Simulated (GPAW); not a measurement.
# Calculated records

```
Cl/Pt(100): work function by functional and basis
1.0
     2.77186    0.00000    0.00000
     0.00000    2.77186    0.00000
     0.00000    0.00000   25.43029
Pt Cl
4 1
Direct
  0.50000 0.50000 0.35391
  0.00000 0.00000 0.43098
  0.50000 0.50000 0.50975
  0.00000 0.00000 0.58831
  0.50000 0.50000 0.66961
# method: GPAW, PAW setups; slab in vacuum (and 2 further levels or steps)
# program: GPAW 26.7.0
# settings of one run: mode pw, cutoff 400 eV, PBE, k mesh (11, 11), fermi-dirac smearing, smearing width 0.1 eV, nbands 160, dipole on, probe 6.8 Å
# cost: 10 runs, 89 min in all on 1 thread of Arm Neoverse V1, shared host (the runs of this entry)
# notes: The in-plane lattice was kept as typed, which isn’t the functional’s own and leaves some strain; spin-orbit coupling and temperature are left out.
# work function, upper and lower face: 5.994 and 5.638 eV
# dipole along the normal: -0.0150 e Å
```

[Logs are printed without paths, hosts, clocks, repeated set-up lines and the standing remarks that a program may print on its own settings, such as how far it seeks lower states.]

[Hosts, paths, dates, database ids (printed as entryN), source tags and the programs' standing remarks are cut or masked in the printed files.]
